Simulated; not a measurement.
# One crystal, many levels of theory: SnC (honeycomb monolayer)

Which level of theory is worth its cost for the gap of SnC (honeycomb monolayer)?

Main program and level: unnamed code; density functionals, hybrids and G0W0, plane waves, PAW.

Report form: the programs' logs are mostly left out.

In doubt: masses and optical values from hybrid runs of this build are listed as unsure (step 7), which bears on the screening that GW takes from such a start.

### 1. Starting point

The cell holds 2 atoms: 1 Sn and 1 C. Its edges and angles: a = 3.594 Å, b = 3.594 Å, c = 23.200 Å, α = 90.0°, β = 90.0°, γ = 120.0°. Vacuum lies along c.

As a file:

```cif
data_structure
_symmetry_space_group_name_H-M 'P 1'
_symmetry_Int_Tables_number 1
_cell_length_a 3.5943
_cell_length_b 3.5943
_cell_length_c 23.2000
_cell_angle_alpha 90.000
_cell_angle_beta 90.000
_cell_angle_gamma 120.000
_cell_volume 259.57
loop_
_atom_site_label
_atom_site_type_symbol
_atom_site_fract_x
_atom_site_fract_y
_atom_site_fract_z
_atom_site_occupancy
Sn1 Sn 0.33333 0.66667 0.49991 1
C2 C 0.66667 0.33333 0.50009 1
```

The structure was relaxed with PBE. The runs that relaxed it are not among those shown. The Coulomb interaction is cut off across the vacuum.

### 2. PBE on the 6×6×1 mesh

The cheap functional maps the bands first; the places of the edges decide which points the dearer methods must see.

This step: DFT, PBE, plane waves, PAW; PAW set soft_1.

Contents of input.yaml:

```yaml
crystal:
  lattice:
    - [3.5943017219, 0.0, 0.0]
    - [-1.7971508609, 3.1127566001, 0.0]
    - [0.0, 0.0, 23.2]
  atoms:
    - { symbol: Sn, position: [0.3333333333, 0.6666666667, 0.4999116501] }
    - { symbol: C, position: [0.6666666667, 0.3333333333, 0.5000883499] }
  periodic: [true, true, false]
kpoints:
  mp_grid: { grid: [6, 6, 1] }
  band_path:
    path:
      - [0, 0, 0]
      - [0.5, 0, 0]
      - [0.3333333333333, 0.3333333333333, 0]
      - [0, 0, 0]
    npoints: 10
hamiltonian:
  xc: pbe
  pseudopotentials: { kind: paw, paw: { folder: soft_1 } }
scf:
  occupations: { method: fermi_dirac, width: 0.02 }
  n_extra_bands: 4
output:
  eigenvalues: true
  write_density: true
  write_potential: true
  elf: true
  volumetric_format: npy
```

On the command line:

```bash
dft run input.yaml --threads 4 --pin off --max-ram 17510MiB --backend cpu --events-out ev --progress --plain --runs-dir out
```

The job ended after 2.3 s (4 threads of Arm Neoverse V1, shared host; peak memory 0.43 GiB; 8.2 s of CPU time).

Numbers from this step:

```yaml
filled_bands: 9
gap: 0.9237 eV
valence_top_at: K
conduction_bottom_at: Γ
least_direct_gap: 1.595 eV
cell_height: 23.2 Å
thickness_between_outer_atoms: 0.004099 Å
ionisation_potential_top_face: 4.539 eV
electron_affinity_top_face: 3.615 eV
```

The gap is indirect, with the least direct gap 0.67 eV higher.

### 3. PBE+SOC on the 9×9×1 mesh

The many-body steps leave out spin-orbit coupling, so its effect is taken from a two-component run, with twice the bands.

This step: DFT, PBE with spin-orbit coupling, plane waves, PAW; PAW set soft_1.

input.yaml, as its differences from that of step 2:

```diff
@@ -10,3 +10,3 @@
 kpoints:
-  mp_grid: { grid: [6, 6, 1] }
+  mp_grid: { grid: [9, 9, 1] }
   band_path:
@@ -20,11 +20,10 @@
   xc: pbe
-  pseudopotentials: { kind: paw, paw: { folder: soft_1 } }
+  pseudopotentials: { kind: paw_fr, paw: { folder: soft_1 } }
 scf:
   occupations: { method: fermi_dirac, width: 0.02 }
-  n_extra_bands: 4
+  n_extra_bands: 8
+magnetization:
+  noncollinear: true
+  spin_orbit: true
 output:
   eigenvalues: true
-  write_density: true
-  write_potential: true
-  elf: true
-  volumetric_format: npy
```

It took 15 s on 4 threads; peak memory 0.91 GiB.

Numbers from this step:

```
filled bands                    : 18
gap                             : 0.9231 eV
valence top at                  : K
conduction bottom at            : Γ
least direct gap                : 1.549 eV
cell height                     : 23.2 Å
thickness between outer atoms   : 0.004099 Å
ionisation potential (top face) : 4.540 eV
electron affinity (top face)    : 3.617 eV
```

The gap is that of PBE.

### 4. HSE06 on the 6×6×1 mesh

HSE06 mixes in a quarter of exact exchange at short range. Exchange couples all pairs of k points, which makes a full band path dear, so levels are read on the mesh and at chosen points.

This step: DFT, HSE06, plane waves, PAW; PAW set soft_1.

input.yaml, the sections that differ from step 3:

```yaml
kpoints:
  mp_grid: { grid: [6, 6, 1] }
  band_path:
    path: [[0.0, 0.0, 0.0], [0.5, 0.0, 0.0], [0.3333333333, 0.3333333333, 0.0]]
    npoints: 1
hamiltonian:
  xc: hse06
  pseudopotentials: { kind: paw, paw: { folder: soft_1 } }
scf:
  occupations: { method: fixed }
  n_extra_bands: 4
  convergence: { dr2_threshold: 1.0e-10 }
# crystal, output: as in step 3
# magnetization: removed
```

Run time: 41 s. Hardware: 4 threads; peak memory 1.4 GiB; 2.6 min of CPU time.

Numbers from this step:

```yaml
gap: 1.756 eV
valence_top_at: K
conduction_bottom_at: Γ
least_direct_gap: 2.497 eV
ionisation_potential_top_face: 4.935 eV
electron_affinity_top_face: 3.179 eV
```

The gap stands +0.83 eV against PBE.

### 5. PBE0 on the 6×6×1 mesh

PBE0 differs from HSE06 by long-range exchange, so the pair shows what that tail is worth.

This step: DFT, PBE0, plane waves, PAW; PAW set soft_1.

input.yaml, as its differences from that of step 4:

```diff
@@ -15,3 +15,3 @@
 hamiltonian:
-  xc: hse06
+  xc: pbe0
   pseudopotentials: { kind: paw, paw: { folder: soft_1 } }
@@ -20,3 +20,2 @@
   n_extra_bands: 4
-  convergence: { dr2_threshold: 1.0e-10 }
 output:
```

The job ended after 38 s (4 threads; peak memory 1.4 GiB; 2.4 min of CPU time).

This step gave:

```yaml
gap: 2.431 eV
valence_top_at: K
conduction_bottom_at: Γ
least_direct_gap: 3.176 eV
ionisation_potential_top_face: 5.278 eV
electron_affinity_top_face: 2.847 eV
```

The gap stands +1.51 eV against PBE.

### 6. G0W0@PBE, 6×6×1 mesh, 503 empty bands, screening to 90 eV, PAW set soft_1 files

Now the one-shot GW correction: screening in the RPA, then the self-energy of the levels asked for. This step takes PAW set soft_1 files.

This step: G0W0 on PBE, plane waves, PAW; PAW set soft_1.

Contents of input.yaml:

```yaml
crystal:
  lattice:
    - [3.5943017219, 0.0, 0.0]
    - [-1.7971508609, 3.1127566001, 0.0]
    - [0.0, 0.0, 23.2]
  atoms:
    - { symbol: Sn, position: [0.3333333333, 0.6666666667, 0.4999116501] }
    - { symbol: C, position: [0.6666666667, 0.3333333333, 0.5000883499] }
  periodic: [true, true, false]
kpoints:
  mp_grid: { grid: [6, 6, 1] }
hamiltonian:
  xc: pbe
  pseudopotentials: { kind: paw, paw: { folder: soft_1 } }
scf:
  occupations: { method: fixed }
  convergence: { dr2_threshold: 1.0e-10 }
gw:
  n_empty_bands: 503
  ecut_chi: 90.0
  qp_bands: [v2, c2]
  qp_kpoints: band_edges
  screening: { model: contour_deformation }
```

The job ended after 3.5 min (4 threads; peak memory 4.3 GiB; 14 min of CPU time).

This step gave:

```
bands summed                                 : 512
plane waves in the screening matrix          : 497
G0W0 gap on the mesh                         : 1.962 eV
k of the valence top                         : 0.3333, 0.3333, 0
k of the conduction bottom                   : 0, 0, 0
starting gap on the mesh                     : 0.9237 eV
least direct G0W0 gap on the computed points : 2.639 eV
```

The gap on the mesh goes from 0.92 eV to 1.96 eV, a correction of +1.04 eV. Between the two edge states, bare exchange in place of the xc potential would open the gap by 5.82 eV, and correlation takes back 4.78 eV.

### 7. G0W0@HSE06, 6×6×1 mesh, 233 empty bands, screening to 54 eV, PAW set soft_1 files

The same correction from a different start measures what one shot leaves open. Bands and cutoff are not those of the step before, so part of the change comes from them.

This step: G0W0 on HSE06, plane waves, PAW; PAW set soft_1.

input.yaml, the sections that differ from step 6:

```yaml
hamiltonian:
  xc: hse06
  pseudopotentials: { kind: paw, paw: { folder: soft_1 } }
scf:
  occupations: { method: fixed }
gw:
  n_empty_bands: 233
  ecut_chi: 54.0
  qp_bands: [v2, c2]
  qp_kpoints: band_edges
  screening: { model: contour_deformation }
# crystal, kpoints: as in step 6
```

The job ended after 2.7 min (4 threads; peak memory 1.6 GiB).

Numbers from this step:

```yaml
bands_summed: 242
plane_waves_in_the_screening_matrix: 231
g0w0_gap_on_the_mesh: 2.546 eV
k_of_the_valence_top: 0.3333, 0.3333, 0
k_of_the_conduction_bottom: 0, 0, 0
starting_gap_on_the_mesh: 1.756 eV
least_direct_g0w0_gap_on_the_computed_points: 3.132 eV
```

Against the run with 6×6×1 mesh, 503 empty bands, screening to 90 eV, PAW set soft_1 files on PBE, the gap moves by +0.58 eV, while the start moved by +0.83 eV.

### 8. All levels together

Times are wall times on 4 threads of Arm Neoverse V1, shared host, good to a factor of about two. G0W0 rows are gaps on the mesh, lowered by the amount that the mesh misses the start's edges, a rough step that assumes the same correction there, and left as they are where G0W0 moved an edge. Each GW time includes its own self-consistent start, and the row with a band path holds that path's cost.

```
     level   mesh  empty bands, cutoff  gap (eV)  least direct gap (eV)     time
       PBE  6×6×1                    -      0.92                   1.60    2.3 s
   PBE+SOC  9×9×1                    -      0.92                   1.55     15 s
     HSE06  6×6×1                    -      1.76                   2.50     41 s
      PBE0  6×6×1                    -      2.43                   3.18     38 s
  G0W0@PBE  6×6×1           503, 90 eV      1.96                      -  3.5 min
G0W0@HSE06  6×6×1           233, 54 eV      2.55                      -  2.7 min
```

### 9. Results

* PBE: 0.92 eV
* PBE+SOC: 0.92 eV
* HSE06: 1.76 eV
* PBE0: 2.43 eV
* G0W0@PBE: 1.96 eV (512 bands)
* G0W0@HSE06: 2.55 eV (242 bands)
* how G0W0 is read: gap on the mesh, lowered by the amount that the mesh misses the start's edges, a rough step that assumes the same correction there
* known limits: not at the basis limit; coarse mesh for a sheet; no spin-orbit coupling

The lowest rung within 0.25 eV of G0W0@PBE is HSE06 (1.76 eV), though that yardstick moves with the start of G0W0. Of the functionals, HSE06 lies nearest G0W0@PBE (−0.21 eV), at 0.19 times its time. The G0W0 values span 0.58 eV over their starting points, which themselves span 0.83 eV; the highest and lowest are at different counts of bands, so the spread is not like for like. PBE0 lies 0.67 eV above HSE06, from the long-range exchange that HSE06 screens away. Spin-orbit coupling changes the gap by about a hundredth of an eV at most, on unlike meshes. The G0W0 rows differ in bands and cutoff, so their differences hold a basis part of either sign. Bands and cutoff are finite, so the gap is not at the basis limit. The miss can reach some tenths of an eV and take either sign; the mesh is an error of its own. The mesh in the plane is coarse for a sheet; gap and any exciton binding can still move on denser ones.

[Paths, hosts, dates, memory and timing lines, banners, echoed tables and standing remarks are left out of the program output.]

[Logs are printed without paths, hosts, clocks, repeated set-up lines and the standing remarks that a program may print on its own settings, such as how far it seeks lower states.]

[Runs of the session that timed out or met a known fault of the program may be left out.]

[Cells called generated may have been cut or substituted from an entry of the Crystallography Open Database or the Materials Project.]

[Hosts, paths, dates, database ids (printed as entryN), source tags and the programs' standing remarks are cut or masked in the printed files.]
